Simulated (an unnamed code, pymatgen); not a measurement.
**Indexing a powder pattern**

Radiation: neutrons of λ = 1.494 Å (absorption by Ir left out). One phase. It contains Bi, Pb and Ir. Its calculated density is 14.14 g/cm³.

The pattern is calculated, not measured: kinematic powder neutron diffraction, constant wavelength, bound coherent scattering lengths of natural elements, Lorentz factor 1/(sin² θ cos θ), nuclear scattering alone (pymatgen; no thermal factor). Listed are lines of intensity 1 or more between 0° and 70°.

2θ in degrees (relative intensity): 15.018 (19), 20.356 (5.6), 26.852 (2.8), 29.630 (60), 30.302 (3.5), 30.905 (100), 38.339 (91), 40.926 (68), 41.392 (11), 42.894 (29), 43.788 (2.7), 46.163 (2.0), 49.187 (48), 49.629 (5.9), 54.212 (39), 55.340 (48), 57.686 (6.4), 58.151 (1.0), 58.870 (34), 61.513 (5.1), 62.556 (1.3), 63.030 (20), 64.027 (16), 64.400 (3.9), 64.740 (57), 69.776 (1.1)

**Task.** Index the lines, give the cell and say what the absences tell of the space group.

The lines index on tetragonal axes, where 1/d² = (h² + k²)/a² + l²/c². Least squares over the listed lines gives 1/a² = 0.048307 and 1/c² = 0.007651 Å⁻².

| 2θ (°) | 1/d² obs | hkl | 1/d² calc |
| --- | --- | --- | --- |
| 15.018 | 0.03060 | 002 | 0.03060 |
| 20.356 | 0.05596 | 101 | 0.05596 |
| 26.852 | 0.09661 | 110 | 0.09661 |
| 29.630 | 0.11717 | 103 | 0.11717 |
| 30.302 | 0.12242 | 004 | 0.12242 |
| 30.905 | 0.12722 | 112 | 0.12722 |
| 38.339 | 0.19323 | 200 | 0.19323 |
| 40.926 | 0.21903 | 114 | 0.21903 |
| 41.392 | 0.22383 | 202 | 0.22383 |
| 42.894 | 0.23959 | 105 | 0.23958 |
| 43.788 | 0.24918 | 211 | 0.24919 |
| 46.163 | 0.27544 | 006 | 0.27544 |
| 49.187 | 0.31040 | 213 | 0.31040 |
| 49.629 | 0.31565 | 204 | 0.31565 |
| 54.212 | 0.37205 | 116 | 0.37205 |
| 55.340 | 0.38646 | 220 | 0.38646 |
| 57.686 | 0.41706 | 222 | 0.41706 |
| 58.151 | 0.42322 | 107 | 0.42321 |
| 58.870 | 0.43281 | 215 | 0.43281 |
| 61.513 | 0.46867 | 206 | 0.46867 |
| 62.556 | 0.48307 | 310 | 0.48307 |
| 63.030 | 0.48967 | 008 | 0.48967 |
| 64.027 | 0.50362 | 303 | 0.50362 |
| 64.400 | 0.50888 | 224 | 0.50887 |
| 64.740 | 0.51368 | 312 | 0.51367 |
| 69.776 | 0.58629 | 118 | 0.58628 |

Cell: a = 4.5498 Å, c = 11.4324 Å; volume 236.7 Å³.

All indices obey h+k+l=2n, so the lattice is body-centred (I). The space group sets no further condition on zones or rows. Absences alone leave I4, I-4, I4/m, I422, I4mm, I-4m2, I-42m and I4/mmm; intensities must choose among them.

The cell's mass is ρV/1.6605 = 2016 u, which 2 × BiIr2Pb2 (1007.81 u each) matches.

Structure used (BiIr2Pb2, I4/mmm (no. 139)):

```csv
site,atom,x,y,z
2a,Bi,0,0,0
4e,Pb,1/2,1/2,0.1258
4d,Ir,1/2,0,1/4
```

A made-up structure: cell and coordinates come from a r2SCAN relaxation of a made-up starting structure.

What the underlying runs cost (BiIr2Pb2), all on 4 threads of Intel Xeon 6975P-C (Granite Rapids), shared host:

| program | run | level | atoms | k-mesh | cutoff | wall time |
| --- | --- | --- | --- | --- | --- | --- |
| pymatgen | neutron powder pattern | – | – | – | – | 1.1 s |
| unnamed code | cell relaxation | r2SCAN | 5 | 8×8×8 | 500 eV | 48 s |

[Logs are printed without paths, hosts, clocks, repeated set-up lines and the standing remarks that a program may print on its own settings, such as how far it seeks lower states.]

[A formula made up here can match a known compound.]
